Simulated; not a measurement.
# How settings change the result for random alloy of the diamond Si-Ge line, x = 0.375 (64 atoms), part 3 of 4

One fixed geometry of random alloy of the diamond Si-Ge line, x = 0.375 (64 atoms) is solved on a ladder of settings. A setting counts as converged where the r.m.s. difference of forces stays under 1 % of the r.m.s. force.

Kohn-Sham DFT, PBE, PAW (set soft_2), plane waves.

The cell: 24 Ge and 40 Si. The host structure and its lattice constant were typed by rule, without a check against the phase diagram. Only the Γ point is sampled in the main run, in a cell whose shortest periodic width is 11 Å.

So far. Step 5 (JTH PAW set (1080 eV)): Forces differ from the reference by 5.1 meV/Å r.m.s., 1.3 % of their size; the gap by +0.0073 eV. It took 72 s and 10 cycles; the reference's time can't be set against it, since the two runs asked for unlike analyses. Step 6 (Functional HSE06): Forces differ from the reference by 24 meV/Å r.m.s., 6.3 % of their size; the pressure by -1.9 GPa and the gap by +0.63 eV.

## (7) Cutoff 350 eV

The basis is cut, and this run measures the price in accuracy. It goes from 420 to 350 eV.

This step: Kohn-Sham DFT, PBE, PAW (set soft_2), plane waves.

input.yaml reads:

```yaml
crystal:
  lattice:
    - [11.15625, 0.0, 0.0]
    - [0.0, 11.15625, 0.0]
    - [0.0, 0.0, 11.15625]
  atoms:
    [... the 64 atom lines of step 2 ...]
kpoints:
  mp_grid: { grid: [1, 1, 1] }
hamiltonian:
  xc: pbe
scf:
  occupations: { method: fixed }
output:
  forces: true
  stress: true
  populations: intrinsic
  dos:
    method: { smearing: { sigma: 0.08 } }
    de: 0.1
    projected: { site_lists: { Ge: [Ge], Si: [Si] } }
  eigenvalues: true
basis:
  ecutwfc: "350 eV"
```

Run with:

```sh
> dft run input.yaml --threads 4 --pin off --max-ram 8192MiB --backend cpu --events-out ev --progress --plain --runs-dir out
```

Numbers of over 12 decimals in the logs are rounded to 6 here.

The program printed:

```text
Warning: basis.ecutwfc = 350 eV is below the records' recommended 420 eV, and the density's cutoff is lower with it unless basis.ecutrho_ratio is high enough to keep the records' density cutoff: compare with a run at a higher cutoff
[...]
Crystal: 64 atoms, lattice volume = 1388.528 Å³
Basis set: ecut = 350 eV, 20479 PW (Γ), exchange–correlation on 144×144×144 points (8 copies of the dense FFT grid, shifted against one another)
Bands: 312, of which v1, the nominal top of the filled ones, is band 248 counted from 1 (247 counted from 0)
Symmetry: 1 space group operations
[...]
k-points: 1
[...]
SCF iter   1: F=—  HF=-128502.348558 eV  |F-HF|=—  |Δ(HF+E_count)|=         —  Δρ=1.96e-3  dr2=7.44e-2  ethr=1.77e-3  ⟨swp⟩=5.0  Hψ=1028  notcnv=0  defer=55
[...]
SCF iter   7: F=—  HF=-128502.330397 eV  |F-HF|=—  |Δ(HF+E_count)|=   3.03e-6  Δρ=6.31e-6  dr2=4.17e-7  ethr=1.27e-9  ⟨swp⟩=2.0  Hψ=505  notcnv=0  defer=55
SCF iter   8: F=-128502.330398 eV  HF=-128502.330398 eV  |F-HF|=1.14e-7  |Δ(HF+E_count)|=   3.81e-7  Δρ=1.56e-6  dr2=3.09e-8  ethr=2.02e-11  ⟨swp⟩=18.0  Hψ=2024  notcnv=0
SCF 1 converged in 8 iterations: F = -128502.330398 eV  dr2 = 3.09e-8
[...]
SCF converged after 8 iterations
Free energy (F): -128502.330398 eV
[...]
Internal energy: -128502.330398 eV  (E = F + TS)
E sigma→0 (E₀):  -128502.330398 eV
Fermi energy:    6.902704 eV
[...]
Σ components = -128502.330398   (vs F -128502.330398, Δ=0.00e0)
--- Forces (eV/Å), atoms counted from 1 ---
  atom   1  Ge    -0.95516653     0.51776728     0.22574779
  atom   2  Si     0.73378901    -0.43568317     0.67218270
  atom   3  Ge    -0.52310652    -0.21031950    -0.40854026
  atom   4  Ge     0.30854438     0.16758415     0.83714056
[...]
atom  64  Si    -0.26689371     0.14207308    -0.26245906
  max |Σ_I F_I| component: 2.75e-6 eV/Å
--- Stress (GPa, compression-positive) ---
        0.080024       0.154276      -0.113931
        0.154276       0.092150       0.188903
       -0.113931       0.188903       0.087439
  P = ⅓ Tr σ = 0.0865 GPa (0.865 kbar)
--- Band table (eV) ---
[...]
--- intrinsic populations: 64 sites ---
  site symbol       q [e]
     0     Ge     14.0607
     1     Si      3.9380
     2     Ge     14.0349
[...]
63     Si      3.9866
  spilling = 0.000000 (of n_electrons = 496.000000)
```

Elapsed: 14 s, on 4 threads of Arm Neoverse V2, shared host; peak memory 1.2 GiB; 51 s of CPU time.

The program notes that the cutoff lies under the one recommended for these potentials.

Forces differ from the reference by 0.52 meV/Å r.m.s., 0.14 % of their size, well within a tolerance of 1 %; the energy by +6.3 meV/atom.

## (8) Cutoff 600 eV

The basis is enlarged, to see how much basis error the reference still holds. It goes from 420 to 600 eV.

input.yaml, the sections that differ from step 7:

```yaml
output:
  forces: true
  stress: true
  populations: true
  dos:
    method: { smearing: { sigma: 0.15 } }
    de: 0.1
    projected: { site_lists: { Ge: [Ge], Si: [Si] } }
  eigenvalues: true
basis:
  ecutwfc: "600 eV"
# crystal, kpoints, hamiltonian, scf: as in step 7
```

The program printed:

```text
[...]
Crystal: 64 atoms, lattice volume = 1388.528 Å³
Basis set: ecut = 600 eV, 46297 PW (Γ), exchange–correlation on 180×180×180 points (8 copies of the dense FFT grid, shifted against one another)
Bands: 312, of which v1, the nominal top of the filled ones, is band 248 counted from 1 (247 counted from 0)
Symmetry: 1 space group operations
[...]
k-points: 1
[...]
SCF iter   1: F=—  HF=-128502.789359 eV  |F-HF|=—  |Δ(HF+E_count)|=         —  Δρ=1.91e-3  dr2=7.57e-2  ethr=1.77e-3  ⟨swp⟩=5.0  Hψ=1028  notcnv=0  defer=59
[...]
SCF iter   7: F=—  HF=-128502.766483 eV  |F-HF|=—  |Δ(HF+E_count)|=   4.98e-6  Δρ=5.70e-6  dr2=3.60e-7  ethr=4.64e-10  ⟨swp⟩=2.0  Hψ=505  notcnv=0  defer=55
SCF iter   8: F=-128502.766483 eV  HF=-128502.766483 eV  |F-HF|=7.10e-8  |Δ(HF+E_count)|=   2.49e-7  Δρ=1.30e-6  dr2=1.93e-8  ethr=2.02e-11  ⟨swp⟩=20.0  Hψ=2096  notcnv=0
SCF 1 converged in 8 iterations: F = -128502.766483 eV  dr2 = 1.93e-8
[...]
SCF converged after 8 iterations
Free energy (F): -128502.766483 eV
[...]
Internal energy: -128502.766483 eV  (E = F + TS)
E sigma→0 (E₀):  -128502.766483 eV
Fermi energy:    6.901464 eV
[...]
Σ components = -128502.766483   (vs F -128502.766483, Δ=0.00e0)
--- Forces (eV/Å), atoms counted from 1 ---
  atom   1  Ge    -0.95593117     0.51812328     0.22593869
  atom   2  Si     0.73467392    -0.43617311     0.67303113
  atom   3  Ge    -0.52386143    -0.20991922    -0.40925856
  atom   4  Ge     0.30858876     0.16765343     0.83764127
[...]
atom  64  Si    -0.26726758     0.14189059    -0.26293210
  max |Σ_I F_I| component: 3.01e-6 eV/Å
--- Stress (GPa, compression-positive) ---
        0.086154       0.154326      -0.113838
        0.154326       0.097984       0.189095
       -0.113838       0.189095       0.093241
  P = ⅓ Tr σ = 0.0925 GPa (0.925 kbar)
--- Band table (eV) ---
[...]
--- Löwdin populations: 64 sites ---
  site symbol       q [e]
     0     Ge     14.0318
     1     Si      3.9113
     2     Ge     14.0072
[...]
63     Si      3.9556
  spilling = 0.003812 (of n_electrons = 496.000000)
```

The job ended after 26 s (4 threads; peak memory 2.4 GiB).

Forces differ from the reference by 0.061 meV/Å r.m.s., 0.016 % of their size, well within a tolerance of 1 %; the energy by -0.55 meV/atom.

## (9) Other settings

Changed here: crystal.symmetry.detect = false, hamiltonian.pseudopotentials.kind = "paw" and hamiltonian.pseudopotentials.source = "jth".

This step: Kohn-Sham DFT, PBE, PAW (jth set), plane waves.

Changes to input.yaml since step 8:

```diff
@@ -7,2 +7,3 @@
     [... the 64 atom lines of step 2 ...]
+  symmetry: { detect: false }
 kpoints:
@@ -11,2 +12,3 @@
   xc: pbe
+  pseudopotentials: { kind: paw, source: jth }
 scf:
@@ -18,3 +20,3 @@
   dos:
-    method: { smearing: { sigma: 0.15 } }
+    method: { smearing: { sigma: 0.1 } }
     de: 0.1
@@ -22,3 +24 @@
   eigenvalues: true
-basis:
-  ecutwfc: "600 eV"
```

The program printed:

```text
[...]
Crystal: 64 atoms, lattice volume = 1388.528 Å³
Basis set: ecut = 1080 eV, 111875 PW (Γ), exchange–correlation on 300×300×300 points (8 copies of the dense FFT grid, shifted against one another)
Bands: 312, of which v1, the nominal top of the filled ones, is band 248 counted from 1 (247 counted from 0)
Symmetry: 1 space group operations
k-points: 1
[...]
SCF iter   1: F=—  HF=-128460.079625 eV  |F-HF|=—  |Δ(HF+E_count)|=         —  Δρ=4.24e-2  dr2=2.45e1  ethr=3.10e-3  ⟨swp⟩=6.0  Hψ=1506  notcnv=0  defer=55
[...]
SCF iter   9: F=—  HF=-128455.368280 eV  |F-HF|=—  |Δ(HF+E_count)|=   1.37e-6  Δρ=4.15e-6  dr2=2.12e-7  ethr=5.35e-10  ⟨swp⟩=2.0  Hψ=505  notcnv=0  defer=62
SCF iter  10: F=-128455.368280 eV  HF=-128455.368280 eV  |F-HF|=8.56e-8  |Δ(HF+E_count)|=   2.23e-7  Δρ=1.29e-6  dr2=1.90e-8  ethr=2.02e-11  ⟨swp⟩=28.0  Hψ=3357  notcnv=0
SCF 1 converged in 10 iterations: F = -128455.368280 eV  dr2 = 1.90e-8
[...]
SCF converged after 10 iterations
Free energy (F): -128455.368280 eV
[...]
Internal energy: -128455.368280 eV  (E = F + TS)
E sigma→0 (E₀):  -128455.368280 eV
Fermi energy:    7.700693 eV
[...]
Σ components = -128455.368280   (vs F -128455.368280, Δ=0.00e0)
--- Forces (eV/Å), atoms counted from 1 ---
  atom   1  Ge    -0.96270306     0.52586018     0.23378252
  atom   2  Si     0.73758123    -0.43942865     0.67650424
  atom   3  Ge    -0.52494703    -0.22238449    -0.41048158
  atom   4  Ge     0.31605553     0.17425099     0.84464457
[...]
atom  64  Si    -0.27077199     0.14572697    -0.26759777
  max |Σ_I F_I| component: 5.77e-6 eV/Å
--- Stress (GPa, compression-positive) ---
        0.075072       0.155926      -0.113677
        0.155926       0.087425       0.188860
       -0.113677       0.188860       0.082697
  P = ⅓ Tr σ = 0.0817 GPa (0.817 kbar)
--- Band table (eV) ---
[...]
--- Löwdin populations: 64 sites ---
  site symbol       q [e]
     0     Ge     14.0816
     1     Si      3.8635
     2     Ge     14.0414
[...]
63     Si      3.9425
  spilling = 0.003517 (of n_electrons = 496.000000)
```

Wall time 69 s (4 threads); peak memory 7.1 GiB.

Forces differ from the reference by 5.1 meV/Å r.m.s., 1.3 % of their size; the gap by +0.0073 eV. It took 69 s and 10 cycles; the reference's time can't be set against it, since the two runs asked for unlike analyses.

## (10) All settings compared

Each row is set against the plane-wave reference (Kohn-Sham DFT, PBE, PAW (set soft_2), plane waves; r.m.s. force component 0.381 eV/Å). Energies are set beside the reference only for runs with its functional, potentials and electron count. The program adds a Pulay correction for the finite basis to its stress, so pressure follows the cutoff otherwise than in a code without one. Times are for 4 threads of Arm Neoverse V2, shared host. The reference's time includes ELF and grids, which some other runs skip.

| run | Δ force, r.m.s. (meV/Å) | share of r.m.s. force (%) | Δ energy (meV/atom) | Δ pressure (GPa) | Δ gap (eV) | cycles | time | host memory (GiB) |
| --- | --- | --- | --- | --- | --- | --- | --- | --- |
| reference | - | - | - | - | - | 8 | 19 s | 1.5 |
| k-mesh 2×2×2 | 10.3 | 2.69 | -111 | -0.441 | 0.0115 | 8 | 2.8 min | 5.9 |
| functional HSE06 | 24.0 | 6.30 | - | -1.95 | 0.628 | 22 | 4.7 min | 3.6 |
| JTH PAW set (1080 eV) | 5.11 | 1.34 | - | -0.0109 | 0.0073 | 10 | 72 s | 7.1 |
| functional HSE06 | 24.0 | 6.30 | - | -1.95 | 0.628 | 22 | 4.6 min | 3.6 |
| cutoff 350 eV | 0.524 | 0.138 | 6.26 | -0.0061 | -7.0e-4 | 8 | 14 s | 1.2 |
| cutoff 600 eV | 0.061 | 0.016 | -0.554 | -2.0e-4 | 0 | 8 | 26 s | 2.4 |
| crystal.symmetry.detect = false, hamiltonian.pseudopotentials.kind = "paw" and hamiltonian.pseudopotentials.source = "jth" | 5.11 | 1.34 | - | -0.0109 | 0.0073 | 10 | 69 s | 7.1 |

## (11) What the reference run shows

The comparisons rest on this run, so its electronic structure is set out here.

Length of the force by element:

| element | coordination | atoms | mean length of the force (eV/Å) | spread | least | most |
| --- | --- | --- | --- | --- | --- | --- |
| Ge | all | 24 | 0.666 | 0.371 | 0.120 | 1.67 |
| Si | all | 40 | 0.551 | 0.210 | 0.145 | 1.09 |

Intrinsic-atomic-orbital charges by element:

| element | coordination | atoms | mean charge (e) | spread | least | most |
| --- | --- | --- | --- | --- | --- | --- |
| Ge | all | 24 | -0.0516 | 0.0231 | -0.0874 | 0.0156 |
| Si | all | 40 | 0.031 | 0.0211 | -0.0079 | 0.0857 |

Charge against the make-up of the first shell:

| Si neighbours of Ge | atoms | mean charge (e) |
| --- | --- | --- |
| 0 | 1 | 0.016 |
| 1 | 2 | -0.015 |
| 2 | 4 | -0.034 |
| 3 | 14 | -0.06 |
| 4 | 3 | -0.084 |

Density of states as counts of states in windows of 1 eV (from the Fermi level), total and the larger projections:

| from (eV) | to (eV) | total | Si p | Ge p | Si s | Ge s |
| --- | --- | --- | --- | --- | --- | --- |
| -14 | -13 | 0.0 | 0.0 | 0.0 | 0.0 | 0.0 |
| -13 | -12 | 2.0 | 0.0 | 0.0 | 1.0 | 1.0 |
| -12 | -11 | 10.5 | 1.6 | 1.1 | 3.3 | 4.5 |
| -11 | -10 | 22.9 | 3.8 | 2.4 | 7.9 | 8.7 |
| -10 | -9 | 10.7 | 1.6 | 1.1 | 6.5 | 1.4 |
| -9 | -8 | 21.6 | 4.9 | 3.0 | 6.8 | 6.8 |
| -8 | -7 | 21.2 | 6.1 | 3.9 | 9.2 | 1.9 |
| -7 | -6 | 5.8 | 2.0 | 1.1 | 1.2 | 1.4 |
| -6 | -5 | 19.3 | 6.1 | 3.9 | 6.9 | 2.3 |
| -5 | -4 | 7.0 | 2.5 | 1.2 | 1.9 | 1.4 |
| -4 | -3 | 54.7 | 31.3 | 18.7 | 3.2 | 1.0 |
| -3 | -2 | 18.8 | 12.0 | 6.7 | 0.0 | 0.0 |
| -2 | -1 | 55.5 | 34.2 | 20.8 | 0.0 | 0.0 |
| -1 | 0 | 5.1 | 2.9 | 2.0 | 0.0 | 0.0 |
| 0 | 1 | 24.0 | 8.7 | 4.0 | 5.0 | 3.9 |
| 1 | 2 | 12.7 | 4.4 | 2.4 | 3.5 | 1.6 |
| 2 | 3 | 37.5 | 15.2 | 8.2 | 5.3 | 2.8 |
| 3 | 4 | 18.7 | 8.9 | 4.7 | 0.6 | 0.2 |

The curve was stored every 0.100 eV, coarse against its broadening of 0.08 eV, so these counts are rough.

With fixed occupations the program's Fermi level is the highest filled level.

Between -25 and -14 eV lie 240 more states.

The levels nearest the highest filled one (over half full), pooled over k-points and spins:

| level less the highest filled one (eV) | occupation |
| --- | --- |
| -1.24 | 2 |
| -1.23 | 2 |
| -1.22 | 2 |
| -0.0682 | 2 |
| -0.0628 | 2 |
| 0 | 2 |
| 0.532 | 0 |
| 0.662 | 0 |
| 0.680 | 0 |
| 0.692 | 0 |
| 0.717 | 0 |
| 0.761 | 0 |

Valence density in the ac plane at fractional y = 0.000, with atoms of Ge and Si within 0.2 Å of it. It is the smooth field of the valence electrons, not physical close to the nuclei.

Ten steps, logarithmic in the rise over the least value, from '_' (0 e/Å³) to '@' (35 e/Å³), each cell a mean:
```
%%**::..________________......__......__________________..--**
--::....__________________............__________________....::
....________________________________________________________..
__________............____________________..........__________
__________..--++++::..__________________..............________
__________::++@@@@++..__________________....______....________
__________..==####==..__________________......__......________
__________....::::....__________________..............________
______________________________________________________________
......____________________............____________________....
........________________....--++==::..__________________......
__......________________..::**@@%%==..__________________....__
__......________________..::++%%##--..__________________......
........__________________....::::....__________________......
______________________________________________________________
__________............____________________..........__________
__________............__________________..............________
__________....____....__________________......____....________
__________............__________________......__......________
__________............__________________..............________
______________________________________________....____________
......____________________..........______________________....
++--....__________________............__________________..::==
@@##::..________________......____....__________________..--%%
```
Columns run along a (11.2 Å), rows up along c (11.2 Å). Atoms in or near the plane, at fractional coordinates: Ge at (0.00, 0.00), Si at (0.25, 0.25), Si at (0.00, 0.50), Ge at (0.25, 0.75), Si at (0.50, 0.00), Si at (0.75, 0.25), Ge at (0.50, 0.50), Si at (0.75, 0.75).

Electrostatic potential energy in the ac plane at fractional y = 0.000, with atoms of Ge and Si within 0.2 Å of it. With pseudopotentials it is smooth inside the atoms' cores, unlike the true potential.

Ten even steps from '0' (-46 eV) to '9' (10 eV), each cell a mean:
```
2368999999999620048999999999853
5689999999999875679999999999986
9999999999999999999999999999999
9999998778999999999999888999999
9999985335899999999997324799999
9999963113799999999984000489999
9999974224799999999985101689999
9999987667999999999998656899999
9999999999999999999999999999999
8899999999999987889999999999998
2479999999999753468999999999863
0058999999998631247999999999830
0168999999999632358999999999840
5689999999999876679999999999986
9999999999999999999999999999999
9999998888999999999999888999999
9999985225899999999997434799999
9999971001799999999984000489999
9999973003799999999985101589999
9999997667999999999998656899999
9999999999999999999999999999999
8899999999999988899999999999998
4579999999999852368999999999864
1258999999998610037999999999842
```
Columns run along a (11.2 Å; values clipped at the 3rd and 97th percentile), rows up along c (11.2 Å). Atoms in or near the plane, at fractional coordinates: Ge at (0.00, 0.00), Si at (0.25, 0.25), Si at (0.00, 0.50), Ge at (0.25, 0.75), Si at (0.50, 0.00), Si at (0.75, 0.25), Ge at (0.50, 0.50), Si at (0.75, 0.75).

Mean intrinsic-atomic-orbital charges: Ge -0.05, Si +0.03 e. Charges this small depend on the projection, at times even in sign. The charge on Ge changes by -0.024 e for each Si neighbour that takes the place of another kind, on average. The largest share in the top eV of filled states is Si p (59 % of the projected weight), and in the lowest eV of empty states Si p (40 % of the projected weight).

(Part 3 of 4 ends here.)

[Logs are printed without paths, hosts, clocks, repeated set-up lines and the standing remarks that a program may print on its own settings, such as how far it seeks lower states.]

[Hosts, paths, dates, database ids (printed as entryN), source tags and the programs' standing remarks are cut or masked in the printed files.]
